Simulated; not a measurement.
## AlGaP2 (zincblende [001] superlattice): a band-gap study from LDA to G0W0 at the band limit

The study climbs from cheap functionals to G0W0 on AlGaP2 (zincblende [001] superlattice) and then asks what each convergence step is worth.

Program: an electronic-structure code. Level of theory: density functionals, hybrids, G0W0, plane waves, PAW. Results are calculated unless marked as measured.

Most raw output is cut from this account.

## (1) The structure

The cell holds 16 atoms: 4 Ga, 8 P and 4 Al. Cell: a = 3.830 Å, b = 3.830 Å, c = 21.626 Å, α = 90.0°, β = 90.0°, γ = 90.0°. It derives from GaP. Regions: GaP, 8 atoms (4 Ga and 4 P); AlP, 8 atoms (4 Al and 4 P). The structure's axis is c.

The structure was relaxed with LDA. The runs that relaxed it are not among those shown. The default PAW set here is soft_2. Its files were made with PBE.

## (2) LDA bands

Levels along a band path, at the cheap level, show where the edges lie and whether the meshes to come will hold them.

This step: DFT, LDA, plane waves, PAW.

Input file input.yaml:

```yaml
crystal:
  lattice:
    - [3.8302022335, 0.0, 0.0]
    - [0.0, 3.8302022335, 0.0]
    - [0.0, 0.0, 21.625597171]
  atoms:
    - { symbol: Ga, position: [0.0, 0.0, 0.0326805905] }
    - { symbol: P, position: [0.5, 0.0, 0.0947248466] }
    - { symbol: Ga, position: [0.5, 0.5, 0.1567177748] }
    - { symbol: P, position: [0.0, 0.5, 0.218729934] }
    - { symbol: Ga, position: [0.0, 0.0, 0.2807420932] }
    - { symbol: P, position: [0.5, 0.0, 0.3427350213] }
    - { symbol: Ga, position: [0.5, 0.5, 0.4047792774] }
    - { symbol: P, position: [0.0, 0.5, 0.4670487069] }
    - { symbol: Al, position: [0.0, 0.0, 0.5297937269] }
    - { symbol: P, position: [0.5, 0.0, 0.5927402287] }
    - { symbol: Al, position: [0.5, 0.5, 0.6557328864] }
    - { symbol: P, position: [0.0, 0.5, 0.718729934] }
    - { symbol: Al, position: [0.0, 0.0, 0.7817269815] }
    - { symbol: P, position: [0.5, 0.0, 0.8447196392] }
    - { symbol: Al, position: [0.5, 0.5, 0.907666141] }
    - { symbol: P, position: [0.0, 0.5, 0.9704111611] }
kpoints:
  mp_grid: { grid: [6, 6, 2] }
  band_path:
    path:
      - [[0.0, 0.0, 0.0], [0.0, 0.5, 0.0], [0.5, 0.5, 0.0], [0.0, 0.0, 0.0], [0.0, 0.0, 0.5], [0.0, 0.5, 0.5], [0.5, 0.5, 0.5], [0.0, 0.0, 0.5]]
      - [[0.0, 0.5, 0.0], [0.0, 0.5, 0.5]]
      - [[0.5, 0.5, 0.0], [0.5, 0.5, 0.5]]
    npoints: 10
hamiltonian:
  xc: lda
scf:
  occupations: { method: fermi_dirac, width: 0.02 }
  n_extra_bands: 9
output:
  eigenvalues: true
  write_density: true
  write_potential: true
  elf: true
  volumetric_format: npy
```

Started as:

```
$ dft run input.yaml --threads 3 --pin off --max-ram 92160MiB --backend cuda --events-out ev --progress --plain --runs-dir out --devices 1 --max-vram 13GiB  # rebuilt from the run's record
```

Wall time 15 s (1 × NVIDIA H100 80GB HBM3 (shared by 6 runs) with 3 threads of AMD EPYC 7R13 (Zen 3), shared host); peak memory 1.1 GiB; 25 s of CPU time.

This step gave:

* filled bands: 52
* gap: 1.256 eV
* valence top at: Γ
* conduction bottom at: Z
* least direct gap: 1.262 eV

The gap is indirect, with the least direct gap 0.006 eV higher.

The electronic bands at the labelled points (eV, zero at the top of the highest nominally filled band):

```csv
point,band 49,band 50,band 51,band 52,band 53,band 54,band 55,band 56
Γ,-0.63,-0.02,0.00,0.00,1.26,1.55,1.65,1.95
halfway,-0.62,-0.61,-0.59,-0.23,2.06,2.39,2.43,2.49
X,-1.02,-1.02,-1.01,-1.01,2.00,2.03,2.90,2.91
halfway,-1.90,-1.90,-1.83,-1.83,2.35,2.37,2.43,2.45
M,-2.52,-2.52,-2.52,-2.52,1.29,1.33,1.92,1.92
halfway,-1.21,-1.21,-1.08,-1.08,2.32,3.21,3.32,3.41
Γ,-0.63,-0.02,0.00,0.00,1.26,1.55,1.65,1.95
halfway,-0.46,-0.13,-0.03,-0.03,1.26,1.56,1.69,1.95
Z,-0.37,-0.29,-0.07,-0.07,1.26,1.56,1.77,1.83
halfway,-0.80,-0.77,-0.47,-0.26,2.10,2.22,2.52,2.63
R,-1.06,-1.05,-1.03,-1.02,2.15,2.19,2.59,2.60
halfway,-1.84,-1.83,-1.81,-1.81,2.33,2.34,2.56,2.61
A,-2.66,-2.66,-2.65,-2.62,1.46,1.53,1.84,1.87
halfway,-1.48,-1.42,-1.01,-1.00,2.59,2.69,3.20,3.30
Z,-0.37,-0.29,-0.07,-0.07,1.26,1.56,1.77,1.83
jump to X,-1.02,-1.02,-1.01,-1.01,2.00,2.03,2.90,2.91
halfway,-1.06,-1.06,-1.02,-1.02,2.06,2.10,2.74,2.74
R,-1.06,-1.05,-1.03,-1.02,2.15,2.19,2.59,2.60
jump to M,-2.52,-2.52,-2.52,-2.52,1.29,1.33,1.92,1.92
halfway,-2.57,-2.57,-2.56,-2.55,1.36,1.41,1.99,1.99
A,-2.66,-2.66,-2.65,-2.62,1.46,1.53,1.84,1.87
```

Valence density in the ca plane at fractional y = 0.000, with atoms of Ga and P and Al within 0.2 Å of it. It is the smooth field of the valence electrons, not physical close to the nuclei.

Ten steps, logarithmic in the rise over the least value, from '0' (0 e/Å³) to '9' (37 e/Å³), each cell a mean:
```
00000012686210000000000000000000000000000000
00000001232111000000000001111000000000001111
00000000111221100000000011221100000000011221
10000000001221110000000011221210000000001221
21000000001200111000000001200111000000001210
11000000001211110000000001211211000000001211
10000000011222110000000011222110000000001222
00000000121111100000000001111100000000001111
00000002464110000000000000110000000000000110
00000013897210000000000000000000000000000000
```
Columns run along c (16.0 Å, from fractional 0.13 to 0.87 of the cell), rows up along a (3.8 Å). Atoms in or near the plane, at fractional coordinates: Ga at (0.28, 0.00), P at (0.34, 0.50), Al at (0.53, 0.00), P at (0.59, 0.50), Al at (0.78, 0.00), P at (0.84, 0.50).

Electrostatic potential energy in the ca plane at fractional y = 0.000, with atoms of Ga and P and Al within 0.2 Å of it. With pseudopotentials it is smooth inside the atoms' cores, unlike the true potential.

Ten even steps from '0' (-55 eV) to '9' (11 eV), each cell a mean:
```
99999986555689999999986787789999999986787789
99999997666899999999997667899999999997666889
99999999888877899999999888877899999999888877
79999999998511489999999998511489999999998521
69999999998200169999999997200179999999998300
79999999998300279999999998300279999999998400
89999999998744689999999998744689999999998754
99999998777888999999998777888999999998777888
99999986555799999999987676799999999987676789
99999986565689999999986887689999999986787689
```
Columns run along c (16.0 Å, from fractional 0.13 to 0.87 of the cell; values clipped at the 3rd and 97th percentile), rows up along a (3.8 Å). Atoms in or near the plane, at fractional coordinates: Ga at (0.28, 0.00), P at (0.34, 0.50), Al at (0.53, 0.00), P at (0.59, 0.50), Al at (0.78, 0.00), P at (0.84, 0.50).

## (3) LDA+SOC

The many-body steps leave out spin-orbit coupling, so its effect is taken from a two-component run, with twice the bands.

This step: DFT, LDA with spin-orbit coupling, plane waves, PAW.

Changes to input.yaml since step 2:

```diff
@@ -26,6 +26,9 @@
     path:
-      - [[0.0, 0.0, 0.0], [0.0, 0.5, 0.0], [0.5, 0.5, 0.0], [0.0, 0.0, 0.0], [0.0, 0.0, 0.5], [0.0, 0.5, 0.5], [0.5, 0.5, 0.5], [0.0, 0.0, 0.5]]
-      - [[0.0, 0.5, 0.0], [0.0, 0.5, 0.5]]
-      - [[0.5, 0.5, 0.0], [0.5, 0.5, 0.5]]
-    npoints: 10
+      - [0.0, 0.0, 0.0]
+      - [0.0, 0.5, 0.0]
+      - [0.5, 0.5, 0.0]
+      - [0.0, 0.0, 0.5]
+      - [0.0, 0.5, 0.5]
+      - [0.5, 0.5, 0.5]
+    npoints: 1
 hamiltonian:
@@ -34,3 +37,6 @@
   occupations: { method: fermi_dirac, width: 0.02 }
-  n_extra_bands: 9
+  n_extra_bands: 18
+magnetization:
+  noncollinear: true
+  spin_orbit: true
 output:
```

The job ended after 14 s (1 × NVIDIA H100 80GB HBM3 (shared by 6 runs) with 3 threads; peak memory 1.6 GiB; 20 s of CPU time).

Numbers from this step:

| Quantity | Value |
| --- | --- |
| gap | 1.230 eV |
| valence top at | Γ |
| conduction bottom at | Z |
| least direct gap | 1.236 eV |

The gap stands −0.03 eV against LDA.

## (4) HSE06

The screened hybrid is the usual rung above semilocal functionals: a quarter of exact exchange, cut off beyond a few ångström.

This step: DFT, HSE06, plane waves, PAW.

Changes to input.yaml since step 3:

```diff
@@ -23,3 +23,3 @@
 kpoints:
-  mp_grid: { grid: [6, 6, 2] }
+  mp_grid: { grid: [4, 4, 2] }
   band_path:
@@ -34,9 +34,6 @@
 hamiltonian:
-  xc: lda
+  xc: hse06
 scf:
-  occupations: { method: fermi_dirac, width: 0.02 }
-  n_extra_bands: 18
-magnetization:
-  noncollinear: true
-  spin_orbit: true
+  occupations: { method: fixed }
+  n_extra_bands: 9
 output:
```

Run time: 69 s. Hardware: 1 × NVIDIA H100 80GB HBM3 (shared by 6 runs) with 3 threads; peak memory 2.1 GiB; 1.9 min of CPU time.

This step gave:

| Item | Value |
| --- | --- |
| gap | 2.069 eV |
| valence top at | Γ |
| conduction bottom at | Z |
| least direct gap | 2.071 eV |

The gap stands +0.81 eV against LDA.

## (5) G0W0, 4×4×2 mesh, 239 empty bands, screening to 48 eV

G0W0 replaces the xc potential by the self-energy, built once from these orbitals. Only a window of levels is corrected, while the sums run over the empty bands that the input names.

This step: G0W0 on LDA, plane waves, PAW.

Changes to input.yaml since step 4:

```diff
@@ -24,21 +24,11 @@
   mp_grid: { grid: [4, 4, 2] }
-  band_path:
-    path:
-      - [0.0, 0.0, 0.0]
-      - [0.0, 0.5, 0.0]
-      - [0.5, 0.5, 0.0]
-      - [0.0, 0.0, 0.5]
-      - [0.0, 0.5, 0.5]
-      - [0.5, 0.5, 0.5]
-    npoints: 1
 hamiltonian:
-  xc: hse06
+  xc: lda
 scf:
   occupations: { method: fixed }
-  n_extra_bands: 9
-output:
-  eigenvalues: true
-  write_density: true
-  write_potential: true
-  elf: true
-  volumetric_format: npy
+gw:
+  n_empty_bands: 239
+  ecut_chi: 48
+  qp_bands: [v4, c4]
+  qp_kpoints: band_edges
+  screening: { model: contour_deformation }
```

Elapsed: 27 s, on 1 × NVIDIA H100 80GB HBM3 (shared by 6 runs) with 3 threads; peak memory 1.7 GiB.

This step gave:

```yaml
bands_summed: 291
rpa_eps_infinity_on_this_mesh_eigenvalues: 9.265, 11.79, 11.79
plane_waves_in_the_screening_matrix: 221
g0w0_gap_on_the_mesh: 1.691 eV
k_of_the_valence_top: 0, 0, 0
k_of_the_conduction_bottom: 0, 0, 0
starting_gap_on_the_mesh: 1.238 eV
least_direct_g0w0_gap_on_the_computed_points: 1.691 eV
```

The gap on the mesh goes from 1.24 eV to 1.69 eV, a correction of +0.45 eV, though a band edge has moved to another state.

## (6) G0W0, 4×4×2 mesh, 946 empty bands, screening to 120 eV

Bands and screening cutoff are moved together, since each hides the error of the other.

Changes to input.yaml since step 5:

```diff
@@ -29,4 +29,4 @@
 gw:
-  n_empty_bands: 239
-  ecut_chi: 48
+  n_empty_bands: 946
+  ecut_chi: 120.0
   qp_bands: [v4, c4]
```

The job ended after 2.4 min (1 × NVIDIA H100 80GB HBM3 (shared by 6 runs) with 3 threads; peak memory 4.2 GiB).

Numbers from this step:

```
bands summed                                 : 998
RPA ε∞ on this mesh (eigenvalues)            : 9.096, 11.57, 11.57
plane waves in the screening matrix          : 963
q-points in the mesh                         : 32
G0W0 gap on the mesh                         : 1.939 eV
k of the valence top                         : 0, 0, 0
k of the conduction bottom                   : 0, 0, 0
starting gap on the mesh                     : 1.238 eV
Z at the valence top                         : 0.7677
Z at the conduction bottom                   : 0.7884
least direct G0W0 gap on the computed points : 1.939 eV
```

Against the run with 4×4×2 mesh, 239 empty bands, screening to 48 eV, the gap moves by +0.25 eV.

Limits: finite bands, cutoff and mesh; no spin-orbit coupling; coarse k mesh. v1 is the top filled band, c1 the lowest empty one. Levels before and after the correction, in eV, zero at the valence-band top of each column:

```
           conduction bottom  valence top
Kohn-Sham               1.24         0.00
     G0W0               1.94         0.00
```

|  | level | occupation | energy (eV) |
| --- | --- | --- | --- |
| Kohn-Sham | Γ v4 | 2 | -0.636 |
| Kohn-Sham | Γ v3 | 2 | -0.024 |
| Kohn-Sham | Γ v2-v1 | 2 | 0.000 |
| Kohn-Sham | Γ c1 | 0 | 1.244 |
| Kohn-Sham | Γ c2 | 0 | 1.541 |
| Kohn-Sham | Γ c3 | 0 | 1.643 |
| Kohn-Sham | Γ c4 | 0 | 1.933 |
| G0W0 | Γ v4 | 2 | -0.668 |
| G0W0 | Γ v3 | 2 | 0.000 |
| G0W0 | Γ v2-v1 | 2 | -0.004 |
| G0W0 | Γ c1 | 0 | 1.939 |
| G0W0 | Γ c2 | 0 | 2.284 |
| G0W0 | Γ c3 | 0 | 2.381 |
| G0W0 | Γ c4 | 0 | 2.735 |

The parts of the quasiparticle energy at the two band edges (eV; QP = start + Σx + Σc − Vxc):

| run | edge | start | Σx | Σc | Vxc | Z | QP |
| --- | --- | --- | --- | --- | --- | --- | --- |
| 291 bands | valence top | 6.16 | -16.45 | 1.50 | -15.06 | 0.77 | 6.27 |
| 291 bands | conduction bottom | 7.43 | -5.65 | -3.61 | -9.79 | 0.79 | 7.96 |
| 998 bands | valence top | 6.16 | -16.45 | 1.01 | -15.06 | 0.77 | 5.78 |
| 998 bands | conduction bottom | 7.43 | -5.65 | -3.85 | -9.79 | 0.79 | 7.72 |

 Where G0W0 reorders the edges (291 bands and 998 bands), the two states listed lie further apart at the start than the starting gap.

## (7) The ladder

Times are wall times on 1 × NVIDIA H100 80GB HBM3 (shared by 6 runs) with 3 threads of AMD EPYC 7R13 (Zen 3), shared host, good to a factor of about two. G0W0 rows are gaps on the mesh, lowered by the amount that the mesh misses the start's edges, a rough step that assumes the same correction there.

```csv
level,gap (eV),least direct gap (eV),time
LDA,1.26,1.26,15 s
LDA+SOC,1.23,1.24,14 s
HSE06,2.07,2.07,69 s
G0W0@LDA (239 empty bands),1.69,-,27 s
G0W0@LDA (946 empty bands),1.94,-,2.4 min
```

## (8) Adding up the best estimate

| term | eV | running total (eV) |
| --- | --- | --- |
| G0W0 on the mesh, top rung | 1.939 | 1.939 |
| to the limit, by a line in one over the bands through the two top rungs | +0.102 | 2.041 |
| spin-orbit change, from LDA | −0.026 | 2.015 |

## (9) What came out

| Quantity | Value |
| --- | --- |
| LDA gap | 1.26 eV, indirect (only 6 meV under the direct gap) |
| HSE06 | 2.07 eV |
| G0W0, top rung on the mesh | 1.94 eV |
| best estimate, G0W0@LDA with spin-orbit change | 2.01 eV |
| GW settings of the top rung | 4×4×2 mesh, 946 empty bands, screening to 120 eV |
| known limits | one-shot GW, static lattice; one k mesh, untested; coarse k mesh |

**Reading.** The best estimate for G0W0@LDA is 2.01 eV, indirect (only 6 meV under the direct gap) by LDA+SOC, against 1.23 eV at the start (both with spin-orbit coupling). The limit rests on the two highest rungs, unchecked by another pair. Among the functionals HSE06 comes nearest: +0.03 eV from the estimate without its spin-orbit term (2.04 eV). G0W0 reorders the edges: the states that bound its gap lie 1.27 eV apart at the start, not 1.24 eV. All runs took 4.5 min, 64 % of it in G0W0. The 4×4×2 mesh is coarse for this cell (its supercell is 15 Å along the shortest edge). The RPA ε∞ on it, from the LDA start, is 9.10 and 11.57; such meshes misread the long-range screening, most where the gap is narrow.

[Paths, hosts, dates, memory and timing lines, banners, echoed tables and standing remarks are left out of the program output.]

[Logs are printed without paths, hosts, clocks, repeated set-up lines and the standing remarks that a program may print on its own settings, such as how far it seeks lower states.]

[Runs of the session that timed out or met a known fault of the program may be left out.]

[Cells called generated may have been cut or substituted from an entry of the Crystallography Open Database or the Materials Project.]

[Hosts, paths, dates, database ids (printed as entryN), source tags and the programs' standing remarks are cut or masked in the printed files.]
